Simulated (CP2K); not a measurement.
# Near-edge X-ray absorption of 3-fluoropyridine by TDDFT

Aim: the absorption lines of gas-phase 3-fluoropyridine (C K edge), atom by atom, and how they depend on functional, basis and the core-level correction.

Main program and level: CP2K 2026.2; linear-response TDDFT with core-valence separation, all-electron GAPW.

This is a report of a sequence of runs, with most program output left out.

### 1. Starting point

Bond lengths: F1–C2 1.339 Å, C2–C3 1.387 Å, C3–C4 1.393 Å, C4–C5 1.389 Å, C5–N6 1.353 Å, C2–C7 1.384 Å, N6–C7 1.355 Å, C3–H8 1.085 Å, C4–H9 1.084 Å, C5–H10 1.087 Å, C7–H11 1.085 Å. Angles: F1–C2–C3 120.3°, F1–C2–C7 120.7°, C3–C2–C7 119.0°, C2–C3–C4 118.9°, C2–C3–H8 120.0°, C4–C3–H8 121.1°, C3–C4–C5 118.3°, C3–C4–H9 121.0°, C5–C4–H9 120.6°, C4–C5–N6 123.9°, C4–C5–H10 121.0°, N6–C5–H10 115.2°, C5–N6–C7 116.4°, C2–C7–N6 123.5°.

### 2. Geometry

The start structure is a rough guess, built from the bonding pattern.

Input file run.inp:

```
&GLOBAL
  PROJECT mol
  RUN_TYPE GEO_OPT
  PRINT_LEVEL LOW
  PREFERRED_DIAG_LIBRARY SCALAPACK
&END GLOBAL
&MOTION
  &GEO_OPT
    OPTIMIZER BFGS
    MAX_ITER 60
    MAX_FORCE 6.0E-4
    MAX_DR 6.0E-3
    RMS_DR 3.0E-3
  &END GEO_OPT
&END MOTION
&FORCE_EVAL
  &DFT
    BASIS_SET_FILE_NAME BASIS_MOLOPT_UZH
    POTENTIAL_FILE_NAME POTENTIAL_UZH
    CHARGE 0
    &MGRID
      CUTOFF 320
      REL_CUTOFF 40
    &END MGRID
    &SCF
      EPS_SCF 1.0E-6
      MAX_SCF 60
    &END SCF
    &XC
      &XC_FUNCTIONAL PBE
      &END XC_FUNCTIONAL
    &END XC
  &END DFT
  &SUBSYS
    &CELL
      ABC 13 13 13
      PERIODIC XYZ
    &END CELL
    &TOPOLOGY
      &CENTER_COORDINATES
      &END CENTER_COORDINATES
    &END TOPOLOGY
    &COORD
      F     2.582400    0.259200    0.026300
      C     1.261300    0.043600    0.010500
      C     0.377500    1.112100    0.034700
      C    -0.990800    0.853800    0.017300
      C    -1.411500   -0.469000   -0.023800
      N    -0.569300   -1.527600   -0.048000
      C     0.755500   -1.243800   -0.030200
      H     0.755300    2.128200    0.066700
      H    -1.712900    1.662600    0.035200
      H    -2.469000   -0.719400   -0.038700
      H     1.421500   -2.099700   -0.049900
    &END COORD
    &KIND F
      BASIS_SET TZV2P-MOLOPT-PBE-GTH-q7
      POTENTIAL GTH-PBE-q7
    &END KIND
    &KIND C
      BASIS_SET TZV2P-MOLOPT-PBE-GTH-q4
      POTENTIAL GTH-PBE-q4
    &END KIND
    &KIND N
      BASIS_SET TZV2P-MOLOPT-PBE-GTH-q5
      POTENTIAL GTH-PBE-q5
    &END KIND
    &KIND H
      BASIS_SET TZV2P-MOLOPT-PBE-GTH-q1
      POTENTIAL GTH-PBE-q1
    &END KIND
  &END SUBSYS
&END FORCE_EVAL
```

Command:

```
$ OMP_NUM_THREADS=2 cp2k.psmp -i run.inp -o run.out
```

Wall time 4.2 min (2 threads of Arm Neoverse V1, shared host); peak memory 1.2 GiB; 7.2 min of CPU time.

The optimisation converged. Bond lengths (Å): F1–C2 1.367, C2–C3 1.389, C2–C7 1.395, C3–C4 1.397, C4–C5 1.398, C5–N6 1.345, N6–C7 1.344, C–H 1.089 to 1.092.

### 3. C K edge, PBEh(45%), aug-cc-pVDZ

One atom of each bonding pattern is excited: C2 (bonded to 2 C and F), C3 (bonded to 2 C and H), C4 (bonded to 2 C and H), C5 (bonded to C, N and H) and C7 (bonded to C, N and H).

Input file run.inp:

```
&GLOBAL
  PROJECT mol
  RUN_TYPE ENERGY
  PRINT_LEVEL LOW
  PREFERRED_DIAG_LIBRARY SCALAPACK
&END GLOBAL
&FORCE_EVAL
  &DFT
    BASIS_SET_FILE_NAME EMSL_BASIS_SETS
    POTENTIAL_FILE_NAME POTENTIAL
    AUTO_BASIS RI_XAS MEDIUM
    CHARGE 0
    &MGRID
      CUTOFF 300
      REL_CUTOFF 50
      NGRIDS 5
    &END MGRID
    &QS
      METHOD GAPW
    &END QS
    &POISSON
      PERIODIC NONE
      PSOLVER WAVELET
    &END POISSON
    &SCF
      SCF_GUESS ATOMIC
      EPS_SCF 1.0E-07
      MAX_SCF 60
    &END SCF
    &XC
      &XC_FUNCTIONAL
        &HYB_GGA_XC_PBEH
          _BETA 0.45
        &END HYB_GGA_XC_PBEH
      &END XC_FUNCTIONAL
      &HF
        FRACTION 0.45
        &MEMORY
          MAX_MEMORY 4800
        &END MEMORY
      &END HF
    &END XC
    &XAS_TDP
      &DONOR_STATES
        DEFINE_EXCITED BY_INDEX
        ATOM_LIST 2 3 4 5 7
        STATE_TYPES 1s 1s 1s 1s 1s
        N_SEARCH 7
        LOCALIZE
      &END DONOR_STATES
      TAMM_DANCOFF T
      N_EXCITED 30
      GRID C 150 200
      &KERNEL
        RI_REGION 3
        &XC_FUNCTIONAL
          &HYB_GGA_XC_PBEH
            _BETA 0.45
          &END HYB_GGA_XC_PBEH
        &END XC_FUNCTIONAL
        &EXACT_EXCHANGE
          FRACTION 0.45
        &END EXACT_EXCHANGE
      &END KERNEL
    &END XAS_TDP
    &LOCALIZE
    &END LOCALIZE
  &END DFT
  &SUBSYS
    &CELL
      ABC 14 14 14
      PERIODIC NONE
    &END CELL
    &TOPOLOGY
      &CENTER_COORDINATES
      &END CENTER_COORDINATES
    &END TOPOLOGY
    &COORD
      F     2.587898    0.271562    0.021175
      C     1.238480    0.056083    0.006870
      C     0.366958    1.137463    0.039668
      C    -0.998890    0.845014    0.025906
      C    -1.406153   -0.491554   -0.025957
      N    -0.553553   -1.531344   -0.061398
      C     0.761443   -1.253571   -0.040865
      H     0.747628    2.157207    0.075082
      H    -1.737747    1.645324    0.055994
      H    -2.468101   -0.744932   -0.037260
      H     1.462037   -2.091251   -0.059216
    &END COORD
    &KIND F
      BASIS_SET aug-cc-pVDZ
      POTENTIAL ALL
    &END KIND
    &KIND C
      BASIS_SET aug-cc-pVDZ
      POTENTIAL ALL
    &END KIND
    &KIND N
      BASIS_SET aug-cc-pVDZ
      POTENTIAL ALL
    &END KIND
    &KIND H
      BASIS_SET aug-cc-pVDZ
      POTENTIAL ALL
    &END KIND
  &END SUBSYS
&END FORCE_EVAL
```

The job ended after 1.9 min (2 threads; peak memory 2.4 GiB).

197 basis functions. The leading line of an atom is its first one with 35 % of the strongest within 2.5 eV of its lowest line over the strength cut. The first lines with a strength over 0.0015, states within 0.01 eV together:

| atom | energy (eV) | states | strength, one atom |
| --- | --- | --- | --- |
| C2 (bonded to 2 C and F) | 283.59 | 1 | 0.0587 |
|  | 286.13 | 1 | 0.0472 |
|  | 288.57 | 1 | 0.0022 |
|  | 289.33 | 1 | 0.0050 |
|  | 289.58 | 1 | 0.0029 |
|  | 290.17 | 1 | 0.0047 |
|  | 290.29 | 1 | 0.0018 |
| C3 (bonded to 2 C and H) | 281.33 | 1 | 0.0521 |
|  | 284.89 | 1 | 0.0128 |
|  | 285.86 | 1 | 0.0018 |
|  | 286.10 | 1 | 0.0029 |
|  | 286.63 | 2 | 0.0033 |
|  | 287.57 | 1 | 0.0070 |
|  | 287.71 | 1 | 0.0049 |
| C4 (bonded to 2 C and H) | 281.43 | 1 | 0.0511 |
|  | 284.57 | 1 | 0.0122 |
|  | 285.83 | 1 | 0.0020 |
|  | 286.28 | 1 | 0.0050 |
|  | 286.88 | 1 | 0.0026 |
|  | 287.41 | 1 | 0.0069 |
|  | 287.60 | 1 | 0.0042 |
| C5 (bonded to C, N and H) | 281.83 | 1 | 0.0551 |
|  | 285.29 | 1 | 0.0112 |
|  | 286.31 | 1 | 0.0033 |
|  | 286.92 | 1 | 0.0021 |
|  | 287.06 | 1 | 0.0019 |
|  | 287.92 | 1 | 0.0058 |
|  | 288.08 | 1 | 0.0083 |
| C7 (bonded to C, N and H) | 281.78 | 1 | 0.0523 |
|  | 283.93 | 1 | 0.0020 |
|  | 285.65 | 1 | 0.0126 |
|  | 286.31 | 1 | 0.0054 |
|  | 287.11 | 1 | 0.0025 |
|  | 287.26 | 1 | 0.0020 |
|  | 288.19 | 2 | 0.0098 |

On this uncorrected scale the thresholds (GW2X ionisation energy less its shift, from the run below) lie at C2 288.9, C3 287.0, C4 286.8, C5 287.3 and C7 287.4 eV; lines above them are discretised continuum.

Broadened with Gaussians of full width 0.5 eV, alike atoms added (oscillator strength per eV; rows of zeros left out):

| E (eV) | sum | C2 | C3 | C4 |
| --- | --- | --- | --- | --- |
| 280.75 | 0.003 | 0.000 | 0.002 | 0.001 |
| 281.00 | 0.042 | 0.000 | 0.028 | 0.013 |
| 281.25 | 0.164 | 0.000 | 0.090 | 0.068 |
| 281.50 | 0.234 | 0.000 | 0.072 | 0.090 |
| 281.75 | 0.238 | 0.000 | 0.015 | 0.030 |
| 282.00 | 0.136 | 0.000 | 0.001 | 0.003 |
| 282.25 | 0.024 | 0.000 | 0.000 | 0.000 |
| 282.50 | 0.001 | 0.000 | 0.000 | 0.000 |
| 283.00 | 0.004 | 0.003 | 0.000 | 0.002 |
| 283.25 | 0.035 | 0.032 | 0.000 | 0.003 |
| 283.50 | 0.105 | 0.101 | 0.000 | 0.001 |
| 283.75 | 0.086 | 0.082 | 0.000 | 0.000 |
| 284.00 | 0.021 | 0.017 | 0.000 | 0.001 |
| 284.25 | 0.010 | 0.001 | 0.000 | 0.007 |
| 284.50 | 0.026 | 0.000 | 0.004 | 0.021 |
| 284.75 | 0.037 | 0.001 | 0.019 | 0.016 |
| 285.00 | 0.034 | 0.001 | 0.021 | 0.003 |
| 285.25 | 0.031 | 0.001 | 0.006 | 0.000 |
| 285.50 | 0.035 | 0.001 | 0.001 | 0.001 |
| 285.75 | 0.051 | 0.018 | 0.004 | 0.005 |
| 286.00 | 0.100 | 0.072 | 0.008 | 0.008 |
| 286.25 | 0.109 | 0.076 | 0.006 | 0.011 |
| 286.50 | 0.047 | 0.020 | 0.007 | 0.008 |
| 286.75 | 0.024 | 0.001 | 0.008 | 0.006 |
| 287.00 | 0.028 | 0.000 | 0.005 | 0.007 |
| 287.25 | 0.034 | 0.000 | 0.006 | 0.013 |
| 287.50 | 0.045 | 0.000 | 0.018 | 0.019 |
| 287.75 | 0.047 | 0.001 | 0.020 | 0.011 |
| 288.00 | 0.061 | 0.003 | 0.009 | 0.007 |
| 288.25 | 0.074 | 0.005 | 0.006 | 0.015 |
| 288.50 | 0.070 | 0.006 | 0.011 | 0.019 |
| 288.75 | 0.071 | 0.006 | 0.017 | 0.020 |
| 289.00 | 0.077 | 0.006 | 0.020 | 0.016 |
| 289.25 | 0.064 | 0.011 | 0.014 | 0.010 |
| 289.50 | 0.044 | 0.013 | 0.005 | 0.013 |
| 289.75 | 0.043 | 0.009 | 0.002 | 0.020 |
| 290.00 | 0.051 | 0.013 | 0.010 | 0.011 |
| 290.25 | 0.071 | 0.016 | 0.027 | 0.007 |
| 290.50 | 0.082 | 0.009 | 0.029 | 0.013 |
| 290.75 | 0.079 | 0.007 | 0.019 | 0.008 |
| 291.00 | 0.070 | 0.007 | 0.017 | 0.003 |
| 291.25 | 0.053 | 0.006 | 0.014 | 0.002 |

### 4. GW2X correction, C K edge

Changed: GW2X switched on. The orbitals of the earlier run with this functional and basis are copied in, so most of the SCF is skipped.

Changes to run.inp since step 3:

```diff
@@ -25,3 +25,3 @@
     &SCF
-      SCF_GUESS ATOMIC
+      SCF_GUESS RESTART
       EPS_SCF 1.0E-07
@@ -64,2 +64,4 @@
       &END KERNEL
+      &GW2X
+      &END GW2X
     &END XAS_TDP
```

Run time: 53 s. Hardware: 2 threads; peak memory 2.5 GiB; 93 s of CPU time.

The closing ENERGY line (-345.567 Ha) differs from the SCF total energy (-347.195 Ha); it is printed after the GW2X step and isn't used here.

Against PBEh(45%) in aug-cc-pVDZ, the leading lines move by +5.81 eV (C2, to 289.40), +5.85 eV (C3, to 287.18), +5.79 eV (C4, to 287.22), +5.79 eV (C5, to 287.62) and +5.77 eV (C7, to 287.55).

| atom | GW2X shift (eV) | core ionisation energy (eV) | leading line (eV) | term value (eV) |
| --- | --- | --- | --- | --- |
| C2 | 5.82 | 294.67 | 289.40 | 5.27 |
| C3 | 5.84 | 292.89 | 287.18 | 5.71 |
| C4 | 5.79 | 292.60 | 287.22 | 5.38 |
| C5 | 5.79 | 293.08 | 287.62 | 5.46 |
| C7 | 5.77 | 293.17 | 287.55 | 5.62 |

### 5. Another functional, C K edge

Changed: functional from PBEh(45%) to PBE0.

Changes to run.inp since step 3:

```diff
@@ -32,3 +32,2 @@
         &HYB_GGA_XC_PBEH
-          _BETA 0.45
         &END HYB_GGA_XC_PBEH
@@ -36,3 +35,3 @@
       &HF
-        FRACTION 0.45
+        FRACTION 0.25
         &MEMORY
@@ -57,3 +56,2 @@
           &HYB_GGA_XC_PBEH
-            _BETA 0.45
           &END HYB_GGA_XC_PBEH
@@ -61,3 +59,3 @@
         &EXACT_EXCHANGE
-          FRACTION 0.45
+          FRACTION 0.25
         &END EXACT_EXCHANGE
```

Wall time 1.8 min (2 threads); peak memory 2.4 GiB; 3.2 min of CPU time.

Against PBEh(45%) in aug-cc-pVDZ, the leading lines move by -5.60 eV (C2, to 277.99), -5.59 eV (C3, to 275.74), -5.66 eV (C4, to 275.77), -5.55 eV (C5, to 276.28) and -5.60 eV (C7, to 276.18); the strength of C2's goes from 0.0587 to 0.0364. The next line of C2 over the strength cut lies 0.37 eV higher, against 2.54.

### 6. Another basis, C K edge

Changed: basis from aug-cc-pVDZ to aug-pc-1.

Changes to run.inp since step 3:

```diff
@@ -91,3 +91,3 @@
     &KIND F
-      BASIS_SET aug-cc-pVDZ
+      BASIS_SET aug-pc-1
       POTENTIAL ALL
@@ -95,3 +95,3 @@
     &KIND C
-      BASIS_SET aug-cc-pVDZ
+      BASIS_SET aug-pc-1
       POTENTIAL ALL
@@ -99,3 +99,3 @@
     &KIND N
-      BASIS_SET aug-cc-pVDZ
+      BASIS_SET aug-pc-1
       POTENTIAL ALL
@@ -103,3 +103,3 @@
     &KIND H
-      BASIS_SET aug-cc-pVDZ
+      BASIS_SET aug-pc-1
       POTENTIAL ALL
```

Elapsed: 1.9 min, on 2 threads; peak memory 2.4 GiB.

Against PBEh(45%) in aug-cc-pVDZ, the leading lines move by -0.29 eV (C2, to 283.30), -0.26 eV (C3, to 281.07), -0.27 eV (C4, to 281.16), -0.26 eV (C5, to 281.57) and -0.26 eV (C7, to 281.52); the strength of C2's goes from 0.0587 to 0.0617.

| atom | energy (eV) | states | strength, one atom |
| --- | --- | --- | --- |
| C2 (bonded to 2 C and F) | 283.30 | 1 | 0.0617 |
|  | 285.86 | 1 | 0.0499 |
|  | 288.88 | 1 | 0.0046 |
|  | 289.02 | 1 | 0.0018 |
| C3 (bonded to 2 C and H) | 281.07 | 1 | 0.0545 |
|  | 284.63 | 1 | 0.0129 |
|  | 285.59 | 1 | 0.0022 |
|  | 285.80 | 1 | 0.0029 |
| C4 (bonded to 2 C and H) | 281.16 | 1 | 0.0536 |
|  | 284.32 | 1 | 0.0124 |
|  | 285.54 | 1 | 0.0019 |
|  | 285.85 | 1 | 0.0042 |
| C5 (bonded to C, N and H) | 281.57 | 1 | 0.0579 |
|  | 285.03 | 1 | 0.0113 |
|  | 286.03 | 1 | 0.0033 |
|  | 286.47 | 1 | 0.0017 |
| C7 (bonded to C, N and H) | 281.52 | 1 | 0.0550 |
|  | 283.68 | 1 | 0.0020 |
|  | 285.39 | 1 | 0.0125 |
|  | 286.04 | 1 | 0.0059 |

### 7. Scalar relativity, C K edge

Changed: relativity from none to ZORA.

Changes to run.inp since step 3:

```diff
@@ -29,2 +29,7 @@
     &END SCF
+    &RELATIVISTIC
+      METHOD ZORA
+      ZORA_TYPE MP
+      TRANSFORMATION ATOM
+    &END RELATIVISTIC
     &XC
```

Run time: 1.9 min. Hardware: 2 threads; peak memory 2.4 GiB; 3.3 min of CPU time.

Against PBEh(45%) in aug-cc-pVDZ, the leading lines move by +0.27 eV (C2, to 283.86), +0.23 eV (C3, to 281.56), +0.21 eV (C4, to 281.64), +0.25 eV (C5, to 282.08) and +0.27 eV (C7, to 282.05).

### 8. The C K edge level by level

| level | exact exchange (%) | C2 (eV) | C3 (eV) | C4 (eV) | C5 (eV) | C7 (eV) |
| --- | --- | --- | --- | --- | --- | --- |
| PBE0 | 25 | 277.99 | 275.74 | 275.77 | 276.28 | 276.18 |
| PBEh(45%) | 45 | 283.59 | 281.33 | 281.43 | 281.83 | 281.78 |
| PBEh(45%) + GW2X | 45 | 289.40 | 287.18 | 287.22 | 287.62 | 287.55 |

Leading lines.

### 9. What came out

```json
{"C 1s ionisation energy, PBEh(45%) + GW2X": "C2 294.67, C3 292.89, C4 292.60, C5 293.08 and C7 293.17 eV", "C K edge, leading lines, PBEh(45%) + GW2X": "C2 289.40 eV, C3 287.18 eV, C4 287.22 eV, C5 287.62 eV and C7 287.55 eV"}
```

What this shows: ZORA raises the C K line by 0.27 eV in this basis. At the C K edge the leading line of C2 moves from 278.0 eV (PBE0) to 283.6 eV (PBEh(45%)); with GW2X it lies at 289.4 eV (PBEh(45%)). At PBEh(45%) + GW2X the leading lines run from C3 (bonded to 2 C and H) to C2 (bonded to 2 C and F) over 2.22 eV. Lines are vertical, at one geometry, with no vibrational structure. GW2X ionisation energies and lines can be off by 1 to 2 eV either way, and a good line position may hide errors that cancel. These values hold no scalar relativity, about 0.1 eV for C 1s. Rydberg lines, and the discretised continuum above threshold, depend on the basis and the box.

[Logs are printed without paths, hosts, clocks, repeated set-up lines and the standing remarks that a program may print on its own settings, such as how far it seeks lower states.]

[Hosts, paths, dates, database ids (printed as entryN), source tags and the programs' standing remarks are cut or masked in the printed files.]
